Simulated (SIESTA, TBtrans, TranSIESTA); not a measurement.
**3 atomic layers of Si(001) between CoSi2(001) leads (relaxed at zero bias, lead layers held): electron transport**

Which level of theory is enough for the transmission of 3 atomic layers of Si(001) between CoSi2(001) leads (relaxed at zero bias, lead layers held)? The current runs along the third cell vector; the first and last atoms are layers of the leads.

Calculated with SIESTA 5.4.2, TranSIESTA 5.4.2 and TBtrans 5.4.2; PBE, numerical atomic orbitals (DZP), PseudoDojo norm-conserving files converted to PSML; other levels are named step by step, in the first sound run; inputs show where later runs differ.

### Step 1. The starting structure

The cell holds 41 atoms: 12 Co and 29 Si. Cell: a = 3.818 Å, b = 3.818 Å, c = 38.067 Å, α = 90.0°, β = 90.0°, γ = 90.0°. Regions: left electrode layer, 12 atoms (4 Co and 8 Si); scattering region, 17 atoms (4 Co and 13 Si); right electrode layer, 12 atoms (4 Co and 8 Si). The structure's axis is c.

### Step 2. Relaxation with the leads held

Contact distances set the coupling to the leads, so they are relaxed before any transport step; the lead layers are held so that they stay copies of the electrode cell.

Contents of RELAX.fdf:

```
SystemLabel RELAX
NumberOfAtoms 41
NumberOfSpecies 2
%block ChemicalSpeciesLabel
  1 27 Co
  2 14 Si
%endblock ChemicalSpeciesLabel
LatticeConstant 1.0 Ang
%block LatticeVectors
  3.818377 0.000000 0.000000
  0.000000 3.818377 0.000000
  0.000000 0.000000 38.066500
%endblock LatticeVectors
AtomicCoordinatesFormat Ang
%block AtomicCoordinatesAndAtomicSpecies
  0.000000 0.000000 0.675000 1
  1.909188 0.000000 2.025000 2
  0.000000 1.909188 2.025000 2
  1.909188 1.909188 3.375000 1
  1.909188 0.000000 4.725000 2
  0.000000 1.909188 4.725000 2
  0.000000 0.000000 6.075000 1
  1.909188 0.000000 7.425000 2
  0.000000 1.909188 7.425000 2
  1.909188 1.909188 8.775000 1
  1.909188 0.000000 10.125000 2
  0.000000 1.909188 10.125000 2
  0.000000 0.000000 11.475000 1
  1.909188 0.000000 12.825000 2
  0.000000 1.909188 12.825000 2
  1.909188 1.909188 14.175000 1
  1.909188 0.000000 15.525000 2
  0.000000 1.909188 15.525000 2
  0.000000 0.000000 16.975000 2
  1.909188 0.000000 18.358250 2
  1.909188 1.909188 19.741500 2
  1.909188 0.000000 21.191500 2
  0.000000 1.909188 21.191500 2
  0.000000 0.000000 22.541500 1
  1.909188 0.000000 23.891500 2
  0.000000 1.909188 23.891500 2
  1.909188 1.909188 25.241500 1
  1.909188 0.000000 26.591500 2
  0.000000 1.909188 26.591500 2
  0.000000 0.000000 27.941500 1
  1.909188 0.000000 29.291500 2
  0.000000 1.909188 29.291500 2
  1.909188 1.909188 30.641500 1
  1.909188 0.000000 31.991500 2
  0.000000 1.909188 31.991500 2
  0.000000 0.000000 33.341500 1
  1.909188 0.000000 34.691500 2
  0.000000 1.909188 34.691500 2
  1.909188 1.909188 36.041500 1
  1.909188 0.000000 37.391500 2
  0.000000 1.909188 37.391500 2
%endblock AtomicCoordinatesAndAtomicSpecies
XC.Functional GGA
XC.Authors PBE
PAO.BasisSize DZP
PAO.EnergyShift 0.01 Ry
PAO.SplitNorm 0.15
Mesh.Cutoff 250 Ry
ElectronicTemperature 800 K
Spin non-polarized
MaxSCFIterations 70
SCF.MustConverge true
SCF.DM.Tolerance 0.001
SCF.H.Tolerance 0.01 eV
SCF.Mixer.Method Pulay
SCF.Mixer.Weight 0.05
SCF.Mixer.History 10
WriteMullikenPop 1
%block kgrid.MonkhorstPack
  5 0 0 0.0
  0 5 0 0.0
  0 0 1 0.0
%endblock kgrid.MonkhorstPack
Diag.ParallelOverK true
MD.TypeOfRun Broyden
MD.Steps 16
MD.MaxForceTol 0.08 eV/Ang
MD.MaxDispl 0.15 Ang
Geometry.Must.Converge false
WriteForces true
WriteMDXmol true
%block Geometry.Constraints
  atom [1 -- 12]
  atom [30 -- 41]
%endblock Geometry.Constraints
```

The run is started by

```
$ OMP_NUM_THREADS=1 mpirun -n 4 siesta RELAX.fdf > relax.out
```

The program printed:

```text
[set-up: chosen lines alone; mixer, timer, moment and ruler lines and repeats of a warning are left out throughout]
                           *  WELCOME TO SIESTA  *
reinit: Reading from file RELAX.fdf
reinit: System Label: RELAX
Semicore shell(s) with  8 electrons included in the valence for Co
%block PAO.Basis                 # Define Basis set
# WARNING: This information might be incomplete!
Co                    5                    # Species label, number of l-shells
 n=3   0   1                         # n, l, Nzeta
   2.290
   1.000
 n=4   0   2                         # n, l, Nzeta
   6.393      4.640
   1.000      1.000
 n=3   1   1                         # n, l, Nzeta
   2.537
   1.000
 n=4   1   1                         # n, l, Nzeta
   6.393
   1.000
 n=3   2   2                         # n, l, Nzeta
   3.921      2.439
   1.000      1.000
Si                    2                    # Species label, number of l-shells
 n=3   0   2                         # n, l, Nzeta
   5.392      3.847
   1.000      1.000
 n=3   1   2 P   1                   # n, l, Nzeta, Polarization, NzetaPol
   6.844      4.952
   1.000      1.000
%endblock PAO.Basis
siesta: System type = bulk
initatomlists: Number of atoms, orbitals, and projectors:     41   605   738
redata: Spin configuration                          = none
redata: Mesh Cutoff                                 =   250.0000 Ry
redata: Max. number of SCF Iter                     =       70
Total number of electrons:   320.000000
siesta: k-grid: Number of k-points = 13
  [ 1 -- 12 ]
  [ 30 -- 41 ]
                        Begin Broyden opt. move =      0
Attempting to read DM from file... Failed...
InitMesh: MESH = 40 x 40 x 384 = 614400
InitMesh: Mesh cutoff (required, used) =   250.000   281.241 Ry
[...]
iscf     Eharris(eV)        E_KS(eV)     FreeEng(eV)     dDmax    Ef(eV) dHmax(eV)
   scf:    1   -52458.527080   -53077.959950   -53078.363035  1.710628 -3.525482 37.502917
   scf:    2   -52675.686486   -53043.296064   -53043.463321  0.199045 -4.148904108.243588
   scf:    3   -53197.957939   -53244.266993   -53244.534870  0.114415 -4.140817 32.777044
   scf:    4   -53264.931340   -53271.571594   -53271.821284  0.085512 -4.328498 22.408541
   scf:    5   -53312.609935   -53299.345356   -53299.556382  0.054882 -4.575747 14.132971
   scf:    6   -53307.352926   -53307.376827   -53307.604956  0.041087 -4.704885  4.734206
   scf:    7   -53308.008476   -53307.791526   -53308.018358  0.013193 -4.720173  1.256981
   scf:    8   -53308.252525   -53308.036712   -53308.265182  0.023426 -4.719366  0.783753
   scf:    9   -53308.147678   -53308.096915   -53308.325979  0.007434 -4.718404  1.127398
   scf:   10   -53308.625782   -53308.379494   -53308.611970  0.042921 -4.712159  0.460808
   scf:   11   -53308.511733   -53308.471190   -53308.706975  0.030510 -4.707359  0.950021
   scf:   12   -53308.497381   -53308.495681   -53308.731324  0.007475 -4.706331  0.202414
[... 115 or more further cycles, with the geometry moves between them ...]
   scf:    4   -53348.961337   -53187.333353   -53187.479545  0.127246 -4.690564 80.831293
   scf:    5   -53335.458993   -53278.516394   -53278.696487  0.052935 -4.728952 39.552836
   scf:    6   -53318.356928   -53307.003694   -53307.220364  0.054985 -4.712220 10.446286
   scf:    7   -53303.298433   -53308.018999   -53308.254405  0.018937 -4.682340  7.484974
   scf:    8   -53308.740174   -53308.908727   -53309.137493  0.008712 -4.691055  2.623841
   scf:    9   -53308.688703   -53308.888479   -53309.113102  0.004354 -4.696356  2.853111
   scf:   10   -53308.970801   -53309.007837   -53309.233961  0.003176 -4.693267  0.823076
   scf:   11   -53309.008421   -53309.009374   -53309.236030  0.000505 -4.692229  0.699573
   scf:   12   -53309.019387   -53309.017019   -53309.243878  0.000694 -4.692037  0.131887
   scf:   13   -53309.009619   -53309.015185   -53309.242242  0.000616 -4.691914  0.364786
   scf:   14   -53309.017361   -53309.017318   -53309.244224  0.000419 -4.692205  0.013877
   scf:   15   -53309.017283   -53309.017303   -53309.244230  0.000059 -4.692237  0.004700
SCF Convergence by DM+H criterion
max |DM_out - DM_in|         :     0.0000592257
max |H_out - H_in|      (eV) :     0.0047001205
SCF cycle converged after 15 iterations
[...]
siesta: E_KS(eV) =           -53309.0173
[...]
Max    0.064561    constrained
[...]
outcoor: Relaxed atomic coordinates (Ang):
[...]
siesta: Final energy (eV):
siesta:  Band Struct. =   -8879.036772
siesta:       Kinetic =   23442.232804
siesta:       Hartree =   36201.142207
siesta:         Edftu =       0.000000
siesta:       Eso     =       0.000000
siesta:    Ext. field =       0.000000
siesta:         Exch. =   -9831.774510
siesta:         Corr. =    -587.079642
siesta:     Bulk bias =       0.000000
siesta:   Exch.-corr. =  -10418.854152
siesta:  Ion-electron =  -96520.299230
siesta:       Ion-ion =   -6013.238932
siesta:       Ekinion =       0.000000
siesta: D3 dispersion =       0.000000
siesta:         Total =  -53309.017303
siesta:         Fermi =      -4.692237
[...]
WARNING: BASIS_ENTHALPY and BASIS_HARRIS_ENTHALPY files are deprecated. They will be removed in future releases.
[...]
Job completed
Job completed
```

The job ended after 14 min (4 MPI ranks of Arm Neoverse V1, shared host; peak memory 1.7 GiB).

Step by step:

```
step  energy less that of the first step (eV)
   1                                   0.0000
   2                                  -0.2308
   3                                  -0.4245
   4                                  -0.4388
   5                                  -0.4734
   6                                  -0.4867
   7                                  -0.5021
   8                                  -0.5116
```

The atoms that moved most (Å):

```
atom     dx     dy      dz  length
Si22  0.000  0.000   0.233   0.233
Si17  0.000  0.000  -0.226   0.226
Si25  0.000  0.000   0.112   0.112
Si14  0.000  0.000  -0.095   0.095
Si26  0.000  0.000   0.081   0.081
Si23  0.000  0.000   0.076   0.076
Si18  0.000  0.000  -0.071   0.071
Si15  0.000  0.000  -0.067   0.067
```

This step gave:

```
free energy                            : -53309.2442 eV
Fermi energy                           : -4.692 eV
orbitals                               : 605
largest force component on a free atom : 0.06456 eV/Å
geometry steps                         : 9
```

The path lists 8 of the run's 9 geometries; the energy of the last one is missing from the table. From the first geometry to the last the energy changes by -0.516 eV.

### Step 3. Bulk run of the lead

This step: PBE, numerical atomic orbitals (DZP), PseudoDojo norm-conserving files converted to PSML; periodic bulk run (SIESTA 5.4.2).

System of this step: principal layer of the lead. The structure is cubic, space group Fm-3m (No. 225). The conventional cell has a = 5.400 Å, b = 5.400 Å, c = 5.400 Å, α = 90.00°, β = 90.00°, γ = 90.00°. Nearest to Co lie 8 Si at 2.34 Å. Nearest to Si lie 4 Co at 2.34 Å. Farther neighbours are not listed.

First the electrode alone: a periodic run of one principal layer, saved for the self-energies. Its Fermi level is the reference for all that follows.

Contents of ELEC.fdf:

```
SystemLabel ELEC
NumberOfAtoms 12
NumberOfSpecies 2
%block ChemicalSpeciesLabel
  1 27 Co
  2 14 Si
%endblock ChemicalSpeciesLabel
LatticeConstant 1.0 Ang
%block LatticeVectors
  3.818377 0.000000 0.000000
  0.000000 3.818377 0.000000
  0.000000 0.000000 10.800000
%endblock LatticeVectors
AtomicCoordinatesFormat Ang
%block AtomicCoordinatesAndAtomicSpecies
  0.000000 0.000000 0.675000 1
  1.909188 0.000000 2.025000 2
  0.000000 1.909188 2.025000 2
  1.909188 1.909188 3.375000 1
  1.909188 0.000000 4.725000 2
  0.000000 1.909188 4.725000 2
  0.000000 0.000000 6.075000 1
  1.909188 0.000000 7.425000 2
  0.000000 1.909188 7.425000 2
  1.909188 1.909188 8.775000 1
  1.909188 0.000000 10.125000 2
  0.000000 1.909188 10.125000 2
%endblock AtomicCoordinatesAndAtomicSpecies
XC.Functional GGA
XC.Authors PBE
PAO.BasisSize DZP
PAO.EnergyShift 0.01 Ry
PAO.SplitNorm 0.15
Mesh.Cutoff 300 Ry
ElectronicTemperature 300 K
Spin non-polarized
MaxSCFIterations 200
SCF.MustConverge true
SCF.DM.Tolerance 0.0001
SCF.H.Tolerance 0.001 eV
SCF.Mixer.Method Pulay
SCF.Mixer.Weight 0.05
SCF.Mixer.History 10
WriteMullikenPop 1
%block kgrid.MonkhorstPack
  8 0 0 0.0
  0 8 0 0.0
  0 0 10 0.0
%endblock kgrid.MonkhorstPack
Diag.ParallelOverK true
TS.HS.Save true
TS.DE.Save true
```

The run is started by

```
$ OMP_NUM_THREADS=1 mpirun -n 4 siesta ELEC.fdf > dzp.lead.out
```

The program printed:

```text
[set-up: chosen lines alone; mixer, timer, moment and ruler lines and repeats of a warning are left out throughout]
                           *  WELCOME TO SIESTA  *
reinit: Reading from file ELEC.fdf
reinit: System Label: ELEC
Semicore shell(s) with  8 electrons included in the valence for Co
%block PAO.Basis                 # Define Basis set
# WARNING: This information might be incomplete!
Co                    5                    # Species label, number of l-shells
 n=3   0   1                         # n, l, Nzeta
   2.290
   1.000
 n=4   0   2                         # n, l, Nzeta
   6.393      4.640
   1.000      1.000
 n=3   1   1                         # n, l, Nzeta
   2.537
   1.000
 n=4   1   1                         # n, l, Nzeta
   6.393
   1.000
 n=3   2   2                         # n, l, Nzeta
   3.921      2.439
   1.000      1.000
Si                    2                    # Species label, number of l-shells
 n=3   0   2                         # n, l, Nzeta
   5.392      3.847
   1.000      1.000
 n=3   1   2 P   1                   # n, l, Nzeta, Polarization, NzetaPol
   6.844      4.952
   1.000      1.000
%endblock PAO.Basis
siesta: System type = bulk
initatomlists: Number of atoms, orbitals, and projectors:     12   180   216
redata: Spin configuration                          = none
redata: Mesh Cutoff                                 =   300.0000 Ry
redata: Max. number of SCF Iter                     =      200
Total number of electrons:   100.000000
siesta: k-grid: Number of k-points = 360
Attempting to read DM from file... Failed...
InitMesh: MESH = 40 x 40 x 120 = 192000
InitMesh: Mesh cutoff (required, used) =   300.000   303.294 Ry
[...]
iscf     Eharris(eV)        E_KS(eV)     FreeEng(eV)     dDmax    Ef(eV) dHmax(eV)
   scf:    1   -17336.804356   -17513.898288   -17513.916211  1.617248 -3.523756 27.320898
   scf:    2   -17588.648639   -17556.135312   -17556.146834  0.121658 -4.101057 16.352059
   scf:    3   -17581.732503   -17578.272632   -17578.281596  0.139563 -4.805330  1.008269
   scf:    4   -17577.541704   -17578.135657   -17578.142839  0.069193 -4.886123  1.768895
   scf:    5   -17578.685868   -17578.592527   -17578.602638  0.065020 -4.789365  0.022102
   scf:    6   -17578.592077   -17578.592330   -17578.602472  0.000176 -4.788233  0.047811
   scf:    7   -17578.592452   -17578.592639   -17578.602754  0.002239 -4.790715  0.028105
   scf:    8   -17578.591873   -17578.592463   -17578.602660  0.000478 -4.787688  0.042551
   scf:    9   -17578.592709   -17578.592684   -17578.602826  0.000353 -4.789801  0.006304
   scf:   10   -17578.592683   -17578.592684   -17578.602825  0.000012 -4.789860  0.007629
mix: Pulay -- inversion failed, > SVD [rank/size] 4 / 9
   scf:   11   -17578.592670   -17578.592680   -17578.602830  0.000056 -4.789507  0.000696
SCF Convergence by DM+H criterion
max |DM_out - DM_in|         :     0.0000563071
max |H_out - H_in|      (eV) :     0.0006962394
SCF cycle converged after 11 iterations
[...]
siesta: E_KS(eV) =           -17578.5927
[...]
Max    0.000006    constrained
[...]
siesta: Final energy (eV):
siesta:  Band Struct. =   -2894.573006
siesta:       Kinetic =    7741.736032
siesta:       Hartree =    6488.271804
siesta:         Edftu =       0.000000
siesta:       Eso     =       0.000000
siesta:    Ext. field =       0.000000
siesta:         Exch. =   -3214.532968
siesta:         Corr. =    -186.558285
siesta:     Bulk bias =       0.000000
siesta:   Exch.-corr. =   -3401.091253
siesta:  Ion-electron =  -20954.099549
siesta:       Ion-ion =   -7453.409713
siesta:       Ekinion =       0.000000
siesta: D3 dispersion =       0.000000
siesta:         Total =  -17578.592680
siesta:         Fermi =      -4.789507
[...]
WARNING: BASIS_ENTHALPY and BASIS_HARRIS_ENTHALPY files are deprecated. They will be removed in future releases.
[...]
Mulliken Atomic Populations:
Atom #   charge [q] valence [e]  Species
     1     0.385540   16.614460  Co
     2    -0.192770    4.192770  Si
     3    -0.192770    4.192770  Si
     4     0.385540   16.614460  Co
     5    -0.192770    4.192770  Si
     6    -0.192770    4.192770  Si
     7     0.385540   16.614460  Co
     8    -0.192770    4.192770  Si
     9    -0.192770    4.192770  Si
    10     0.385540   16.614460  Co
    11    -0.192770    4.192770  Si
    12    -0.192770    4.192770  Si
--------------------
 Total    -0.000000
[...]
Job completed
Job completed
```

Wall time 48 s (4 MPI ranks); peak memory 0.9 GiB.

Numbers from this step:

| Item | Value |
| --- | --- |
| free energy | -17578.6028 eV |
| Fermi energy | -4.790 eV |
| orbitals | 180 |
| largest coupling past the next principal layer | 0 eV |

SIESTA lists orbital radii in bohr. The longest on the lead's atoms, 6.84 bohr, is 3.62 Å, so two such orbitals overlap up to 7.24 Å; the nearest atoms of layers two apart are 12.30 Å apart. The projectors of the pseudopotentials let the Hamiltonian reach a little farther than the overlap.

A principal layer may touch only the next one. The stored Hamiltonian has no element past the next layer.

(Continued in part 2 of 5.)

[Logs are printed without paths, hosts, clocks, repeated set-up lines and the standing remarks that a program may print on its own settings, such as how far it seeks lower states.]

[Hosts, paths, dates, database ids (printed as entryN), source tags and the programs' standing remarks are cut or masked in the printed files.]

[The hand estimate by Mott's formula is printed only where it lies within 25 % of the full integral.]
